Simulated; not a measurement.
**CaTiO3 (model cell, started as cubic perovskite with Ti in the octahedra): following an unstable mode**

Aim: this structure of CaTiO3 (model cell, started as cubic perovskite with Ti in the octahedra) is to be tested for unstable modes, and one is followed downhill.

Main program and level: unnamed code; DFT LDA, scalar-relativistic, plane waves, PAW; PAW set soft_1.

Most raw output is cut from this account.

## Step 1: Starting point

Symmetry: Pm-3m, No. 221, cubic system. Conventional cell: a = 3.804 Å, b = 3.804 Å, c = 3.804 Å, α = 90.00°, β = 90.00°, γ = 90.00°. Nearest to Ca lie 12 O at 2.69 Å. Nearest to Ti lie 6 O at 1.90 Å. Nearest to O lie 2 Ti at 1.90 Å and 4 Ca at 2.69 Å. Farther neighbours and most contacts between anions are not listed.

Structure file:

```cif
data_structure
_symmetry_space_group_name_H-M 'P 1'
_symmetry_Int_Tables_number 1
_cell_length_a 3.8044
_cell_length_b 3.8044
_cell_length_c 3.8044
_cell_angle_alpha 90.000
_cell_angle_beta 90.000
_cell_angle_gamma 90.000
_cell_volume 55.06
loop_
_atom_site_label
_atom_site_type_symbol
_atom_site_fract_x
_atom_site_fract_y
_atom_site_fract_z
_atom_site_occupancy
Ca1 Ca 0.00000 0.00000 0.00000 1
Ti2 Ti 0.50000 0.50000 0.50000 1
O3 O 0.50000 0.50000 0.00000 1
O4 O 0.50000 0.00000 0.50000 1
O5 O 0.00000 0.50000 0.50000 1
```

## Step 2: Phonons on a q mesh

The cell comes from relaxations at this level that are not shown. Stability and thermal properties need the whole zone. Linear response on a 4×4×4 q mesh gives force constants as far as a supercell of that size would, and the tensors from the zone-centre run are typed in so that the long-range dipole term is interpolated apart.

input.yaml

```yaml
crystal:
  lattice:
    - [3.8043919271, 0.0, 0.0]
    - [0.0, 3.8043919271, 0.0]
    - [0.0, 0.0, 3.8043919271]
  atoms:
    - { symbol: Ca, position: [0.0, 0.0, 0.0] }
    - { symbol: Ti, position: [0.5, 0.5, 0.5] }
    - { symbol: O, position: [0.5, 0.5, 0.0] }
    - { symbol: O, position: [0.5, 0.0, 0.5] }
    - { symbol: O, position: [0.0, 0.5, 0.5] }
kpoints:
  mp_grid: { grid: [8, 8, 8] }
hamiltonian:
  xc: lda
  pseudopotentials: { kind: paw, paw: { folder: soft_1 }, xc_functional: pbe }
scf:
  occupations: { method: fixed }
output:
  eigenvalues: true
phonons:
  method: dfpt
  qmesh: [4, 4, 4]
  temperatures: { t_max: 1000, t_step: 50 }
  qpath:
    path:
      - [[0.0, 0.0, 0.0], [0.0, 0.5, 0.0], [0.5, 0.5, 0.0], [0.0, 0.0, 0.0], [0.5, 0.5, 0.5], [0.0, 0.5, 0.0]]
      - [[0.5, 0.5, 0.5], [0.5, 0.5, 0.0]]
    npoints: 10
  non_analytic_term:
    high_frequency_dielectric_tensor: [[6.2836, 0.0, 0.0], [0.0, 6.2836, 0.0], [0.0, 0.0, 6.2836]]
    born_effective_charges:
      - { species: Ca, tensor: [[2.5814, 0.0, 0.0], [0.0, 2.5814, 0.0], [0.0, 0.0, 2.5814]] }
      - { species: Ti, tensor: [[7.278, 0.0, 0.0], [0.0, 7.278, 0.0], [0.0, 0.0, 7.278]] }
      - { species: O, tensor: [[-2.0488, 0.0, 0.0], [0.0, -2.0488, 0.0], [0.0, 0.0, -5.7617]] }
      - { species: O, tensor: [[-2.0488, 0.0, 0.0], [0.0, -5.7617, 0.0], [0.0, 0.0, -2.0488]] }
      - { species: O, tensor: [[-5.7617, 0.0, 0.0], [0.0, -2.0488, 0.0], [0.0, 0.0, -2.0488]] }
    source: "zone-centre run at this cell"
```

Started as:

```console
$ dft run input.yaml --threads 4 --pin off --max-ram 16384MiB --backend cpu --events-out ev --progress --plain --runs-dir out
```

It took 2.9 min on 4 threads of AMD EPYC 9R45, shared host; peak memory 2 GiB.

Numbers from this step:

```yaml
gap_on_the_k_mesh: 1.886 eV
volume_per_atom: 11.01 Å³
sum_rule_residual_before_enforcement: 1.63e-5 eV/Å²
lowest_frequency_on_the_path: -221.1 cm⁻¹
point_group: m-3m
highest_frequency_on_the_path_or_at_a_solved_wavevector: 918.3 cm⁻¹
highest_optical_mode_at_the_zone_centre_no_lo_to_term: 614.8 cm⁻¹
lowest_optical_zone_centre_mode: -146.8 cm⁻¹
lowest_mode_on_the_q_mesh_acoustic_modes_at_gamma_apart: -221.2 cm⁻¹
```

Frequencies (cm⁻¹) solved at each irreducible wavevector; negative means imaginary. Frequencies by wavevector, by row:

| q in reciprocal lattice units | star | mode 1 | mode 2 | mode 3 | mode 4 | mode 13 | mode 14 | mode 15 |
| --- | --- | --- | --- | --- | --- | --- | --- | --- |
| 0 0 0 | 1 | -146.8 | -146.8 | -146.8 | 0 | 614.8 | 614.8 | 614.8 |
| 0 0 0.25 | 6 | -100.5 | -100.5 | 71 | 71 | 606.1 | 606.1 | 854.6 |
| 0 0 -0.5 | 3 | 39.1 | 39.1 | 73.2 | 73.2 | 595.9 | 595.9 | 838.6 |
| 0 0.25 0.25 | 12 | -108.2 | -48.6 | 23.1 | 102 | 597.1 | 622 | 875.3 |
| 0 0.25 -0.5 | 12 | -117.2 | 45.9 | 60.5 | 60.6 | 586.8 | 614.8 | 870.4 |
| 0 -0.5 -0.5 | 3 | -209.3 | -28.1 | -28.1 | 76.7 | 576.1 | 607 | 882.6 |
| 0.25 0.25 0.25 | 8 | -96.1 | -94.8 | -94.8 | 72.6 | 610.3 | 610.3 | 894.8 |
| 0.25 0.25 -0.5 | 12 | -137.8 | -101.7 | -81.9 | 67.7 | 597.5 | 604.7 | 895.4 |
| 0.25 -0.5 -0.5 | 6 | -215.2 | -124.4 | -124.4 | 86.7 | 587.6 | 593.1 | 905.8 |
| -0.5 -0.5 -0.5 | 1 | -221.2 | -221.2 | -221.2 | 95.3 | 577.7 | 577.7 | 918.3 |

Interpolated from a 4×4×4 q mesh, with the LO-TO term (at Γ the limit along the path; where Γ stands inside the path, tables give the limit on arrival). Phonon branches along the path, in cm⁻¹:

| point | branch 1 | branch 2 | branch 3 | branch 4 | branch 12 | branch 13 | branch 14 | branch 15 |
| --- | --- | --- | --- | --- | --- | --- | --- | --- |
| Γ | -147 | -147 | 0 | 0 | 430 | 615 | 615 | 859 |
| halfway | -100 | -100 | 71 | 71 | 478 | 606 | 606 | 855 |
| X | 39 | 39 | 73 | 73 | 539 | 596 | 596 | 839 |
| halfway | -117 | 46 | 60 | 61 | 526 | 587 | 615 | 870 |
| M | -209 | -28 | -28 | 77 | 506 | 576 | 607 | 883 |
| halfway | -108 | -49 | 23 | 102 | 475 | 597 | 622 | 875 |
| Γ | -147 | -147 | 0 | 0 | 430 | 615 | 615 | 859 |
| halfway | -96 | -95 | -95 | 73 | 471 | 610 | 610 | 895 |
| R | -221 | -221 | -221 | 95 | 458 | 578 | 578 | 918 |
| halfway | -138 | -102 | -82 | 68 | 511 | 598 | 605 | 895 |
| X | 39 | 39 | 73 | 73 | 539 | 596 | 596 | 839 |
| jump to R | -221 | -221 | -221 | 95 | 458 | 578 | 578 | 918 |
| halfway | -215 | -124 | -124 | 87 | 488 | 588 | 593 | 906 |
| M | -209 | -28 | -28 | 77 | 506 | 576 | 607 | 883 |

Symmetry leaves 10 wavevectors to solve. The lowest mode among them, the acoustic zeros apart, lies at q = (-0.5, -0.5, -0.5) and is imaginary, 221.2i cm⁻¹, so the energy falls along it.

## Step 3: The mode frozen in, largest atomic shift 0 Å

The mode followed lies at q = (-0.5, -0.5, -0.5) with frequency 221.1i cm⁻¹ and is 3-fold degenerate, the softest among the wavevectors solved. At small amplitude the distorted cell has space group no. 167 by a symmetry search on the positions. The undistorted cell that holds it gives the zero of energy on the same k mesh.

System of this step: CaTiO3 (model cell, started as cubic perovskite with Ti in the octahedra). It takes space group Pm-3m (No. 221, cubic). The conventional cell has a = 3.804 Å, b = 3.804 Å, c = 3.804 Å, α = 90.00°, β = 90.00°, γ = 90.00°. Nearest to Ca lie 12 O at 2.69 Å. Ti has 6 O at 1.90 Å nearest. O has 2 Ti at 1.90 Å and 4 Ca at 2.69 Å nearest. Farther neighbours and most contacts between anions are not listed.

input.yaml

```yaml
crystal:
  lattice:
    - [3.8043919271, 3.8043919271, 0.0]
    - [3.8043919271, 0.0, 3.8043919271]
    - [3.8043919271, 0.0, -3.8043919271]
  atoms:
    - { symbol: Ca, position: [0.0, 0.0, 0.0] }
    - { symbol: Ca, position: [0.0, 0.5, 0.5] }
    - { symbol: Ti, position: [0.5, 0.25, 0.75] }
    - { symbol: Ti, position: [0.5, 0.75, 0.25] }
    - { symbol: O, position: [0.5, 0.0, 0.0] }
    - { symbol: O, position: [0.5, 0.5, 0.5] }
    - { symbol: O, position: [0.0, 0.5, 0.0] }
    - { symbol: O, position: [0.0, 0.0, 0.5] }
    - { symbol: O, position: [0.5, 0.0, 0.5] }
    - { symbol: O, position: [0.5, 0.5, 0.0] }
kpoints:
  mp_grid: { grid: [8, 8, 8] }
hamiltonian:
  xc: lda
  pseudopotentials: { kind: paw, paw: { folder: soft_1 }, xc_functional: pbe }
scf:
  occupations: { method: gaussian, width: 0.02 }
output:
  forces: true
  stress: true
  eigenvalues: true
```

Run time: 1.1 s. Hardware: 4 threads; peak memory 0.55 GiB.

This step gave:

| Property | Result |
| --- | --- |
| pressure | -0.003631 GPa |
| energy from the undistorted cell | 0 meV/atom |

At this level the gap is 1.89 eV on the k-mesh of the self-consistent run, which can miss the band edges.

## Step 4: The mode frozen in, largest atomic shift 0.32 Å

The atoms are moved along the unstable eigenvector, the largest shift by 0.32 Å, with the cell fixed.

input.yaml, the sections that differ from step 3:

```yaml
crystal:
  lattice:
    - [3.8043919271, 3.8043919271, 0.0]
    - [3.8043919271, 0.0, 3.8043919271]
    - [3.8043919271, 0.0, -3.8043919271]
  atoms:
    - { symbol: Ca, position: [0.0, 0.0, 0.0] }
    - { symbol: Ca, position: [0.0, 0.5, 0.5] }
    - { symbol: Ti, position: [0.5, 0.25, 0.75] }
    - { symbol: Ti, position: [0.5, 0.75, 0.25] }
    - { symbol: O, position: [0.4405229077, 0.0, 0.0] }
    - { symbol: O, position: [0.5594770923, 0.5, 0.5] }
    - { symbol: O, position: [0.0, 0.5594770923, 0.0] }
    - { symbol: O, position: [0.0, -0.0594770923, 0.5] }
    - { symbol: O, position: [0.4405229077, 0.0594770923, 0.5] }
    - { symbol: O, position: [0.5594770923, 0.4405229077, 0.0] }
# kpoints, hamiltonian, scf, output: as in step 3
```

It took 1.9 s on 4 threads; peak memory 0.66 GiB; 7.2 s of CPU time.

Numbers from this step:

- pressure: -3.483 GPa
- gap on the k-mesh: 2.290 eV
- energy from the undistorted cell: -55.14 meV/atom

The energy, extrapolated to zero smearing, is -55.14 meV/atom against the undistorted cell.

The run ends at a pressure of -3.48 GPa, with forces up to 0.25 eV/Å.

## Step 5: Energy along the mode, all amplitudes (two of the runs are shown above)

An imaginary frequency means negative curvature, so the energy should fall and then rise again as anharmonic terms take over.

This step gave:

```yaml
depth_at_the_lowest_point_sampled: 55.14 meV/atom
largest_atomic_shift_at_that_point: 0.32 Å
```

The energy from the parent by largest atomic shift:

| largest atomic shift (Å) | energy from the parent (meV/atom) |
| --- | --- |
| 0.000 | 0 |
| 0.040 | -1.37 |
| 0.080 | -5.38 |
| 0.140 | -15.6 |
| 0.220 | -34.1 |
| 0.320 | -55.1 |
| 0.450 | -51.6 |
| 0.600 | 57.7 |

Displacement at unit largest shift by atom:

| atom | x (Å) | y (Å) | z (Å) | size |
| --- | --- | --- | --- | --- |
| Ca1 | 0.000 | 0.000 | 0.000 | 0.000 |
| Ca2 | 0.000 | 0.000 | 0.000 | 0.000 |
| Ti3 | 0.000 | 0.000 | 0.000 | 0.000 |
| Ti4 | 0.000 | 0.000 | 0.000 | 0.000 |
| O5 | -0.707 | -0.707 | 0.000 | 1.000 |
| O6 | 0.707 | 0.707 | 0.000 | 1.000 |
| O7 | 0.707 | 0.000 | 0.707 | 1.000 |
| O8 | -0.707 | 0.000 | -0.707 | 1.000 |
| O9 | 0.000 | -0.707 | 0.707 | 1.000 |
| O10 | 0.000 | 0.707 | -0.707 | 1.000 |

The lowest of the steps tried is at 0.32 Å, 55.1 meV/atom below the parent; the bottom of the well need not coincide with a step.

## Step 6: Relaxation from the frozen mode

Starting from the lowest point found, all atoms and the cell are let go, so that strain and other modes of the same symmetry can join in.

input.yaml, as its differences from that of step 4:

```diff
@@ -22,3 +22,3 @@
 scf:
-  occupations: { method: gaussian, width: 0.02 }
+  occupations: { method: fixed }
 output:
@@ -27 +27,6 @@
   eigenvalues: true
+relax:
+  adjacent_minimum: "off"
+  f_tol: 0.002
+  max_steps: 120
+  cell: { stress_tol: 0.03 }
```

Wall time 15 s (4 threads); peak memory 0.69 GiB.

The steps of the relaxation:

| step | energy less that of the first step (eV) | largest force component (eV/Å) | pressure (GPa) | volume (Å³) |
| --- | --- | --- | --- | --- |
| 1 | 0.0000 | 0.1774 | -3.48 | 110.12 |
| 2 | -0.0739 | 0.1253 | -0.35 | 108.04 |
| 3 | -0.0902 | 0.0191 | 2.04 | 106.69 |
| 4 | -0.0980 | 0.0243 | 0.65 | 107.34 |
| 5 | -0.0981 | 0.0026 | -0.03 | 107.63 |
| 6 | -0.0982 | 0.0000 | 0.00 | 107.63 |
| 7* | -0.0909 | 0.0000 | -0.12 | 107.63 |
| 8 | -0.0911 | 0.0000 | 0.00 | 107.56 |
| 9* | -0.0909 | 0.0000 | 0.00 | 107.56 |

Relaxation steps marked * repeat the geometry before them on a plane-wave basis chosen anew for their cell, so energy and pressure can jump there.

Forces are held to the 12 operations that the run works with; a distortion that breaks them can't arise in this run.

| conventional cell, symmetrised | before | after | change |
| --- | --- | --- | --- |
| a (Å) | 5.380 | 5.360 | -0.4 % |
| b (Å) | 5.380 | 5.360 | -0.4 % |
| c (Å) | 13.179 | 12.971 | -1.6 % |
| volume (Å³/atom) | 11.01 | 10.76 | -2.3 % |

The atoms that moved most (Å, as changes of fractional coordinates times the final cell):

| atom | dx | dy | dz | length |
| --- | --- | --- | --- | --- |
| O9 | 0.000 | -0.050 | 0.050 | 0.071 |
| O5 | -0.050 | -0.050 | 0.000 | 0.071 |
| O8 | -0.050 | 0.000 | -0.050 | 0.071 |
| O10 | 0.000 | 0.050 | -0.050 | 0.071 |
| O7 | 0.050 | 0.000 | 0.050 | 0.071 |
| O6 | 0.050 | 0.050 | 0.000 | 0.071 |

The relaxed structure:

```cif
data_structure
_symmetry_space_group_name_H-M 'P 1'
_symmetry_Int_Tables_number 1
_cell_length_a 5.3597
_cell_length_b 5.3597
_cell_length_c 5.3169
_cell_angle_alpha 90.000
_cell_angle_beta 59.734
_cell_angle_gamma 60.000
_cell_volume 107.56
loop_
_atom_site_label
_atom_site_type_symbol
_atom_site_fract_x
_atom_site_fract_y
_atom_site_fract_z
_atom_site_occupancy
Ca1 Ca 0.00000 0.00000 0.00000 1
Ca2 Ca 0.00000 0.50000 0.50000 1
Ti3 Ti 0.50000 0.25000 0.75000 1
Ti4 Ti 0.50000 0.75000 0.25000 1
O5 O 0.42734 0.00000 0.00000 1
O6 O 0.57266 0.50000 0.50000 1
O7 O 0.00000 0.57266 0.00000 1
O8 O 0.00000 0.92734 0.50000 1
O9 O 0.42734 0.07266 0.50000 1
O10 O 0.57266 0.42734 0.00000 1
```

Numbers from this step:

```yaml
pressure: -0.004360 GPa
gap_on_the_k_mesh: 2.346 eV
volume_per_atom: 10.76 Å³
```

The distorted start has space group R-3c; the relaxation ends in R-3c.

## Step 7: The new phase in its own primitive cell

The relaxed structure is symmetrised, reduced to its primitive cell and relaxed tightly, as its phonons need.

input.yaml

```yaml
crystal:
  lattice:
    - [2.6798335888, 1.5472026439, 4.3236866418]
    - [-2.6798335888, 1.5472026439, 4.3236866418]
    - [0.0, -3.0944052877, 4.3236866418]
  atoms:
    - { symbol: Ca, position: [0.75, 0.75, 0.75] }
    - { symbol: Ca, position: [0.25, 0.25, 0.25] }
    - { symbol: Ti, position: [0.5, 0.5, 0.5] }
    - { symbol: Ti, position: [0.0, 0.0, 0.0] }
    - { symbol: O, position: [0.1773379178, 0.75, 0.3226620822] }
    - { symbol: O, position: [0.8226620822, 0.25, 0.6773379178] }
    - { symbol: O, position: [0.3226620822, 0.1773379178, 0.75] }
    - { symbol: O, position: [0.6773379178, 0.8226620822, 0.25] }
    - { symbol: O, position: [0.25, 0.6773379178, 0.8226620822] }
    - { symbol: O, position: [0.75, 0.3226620822, 0.1773379178] }
kpoints:
  mp_grid: { grid: [6, 6, 6] }
hamiltonian:
  xc: lda
  pseudopotentials: { kind: paw, paw: { folder: soft_1 }, xc_functional: pbe }
scf:
  occupations: { method: fixed }
output:
  forces: true
  stress: true
  eigenvalues: true
relax:
  adjacent_minimum: "off"
  f_tol: 0.001
  max_steps: 60
  cell: { stress_tol: 0.01 }
```

Wall time 1.9 s (4 threads); peak memory 0.55 GiB.

Little changed from the start: no atom moved by 0.005 Å and no cell edge by 0.1 %.

Numbers from this step:

```yaml
pressure: -0.004302 GPa
direct_gap_on_mesh: 2.346 eV
```

The largest force component left is 0.011 meV/Å and the pressure is -0.004 GPa, within the tolerances set. The cell now holds 10.76 Å³/atom.

[end of part 1 of 2]

[Logs are printed without paths, hosts, clocks, repeated set-up lines and the standing remarks that a program may print on its own settings, such as how far it seeks lower states.]

[Hosts, paths, dates, database ids (printed as entryN), source tags and the programs' standing remarks are cut or masked in the printed files.]
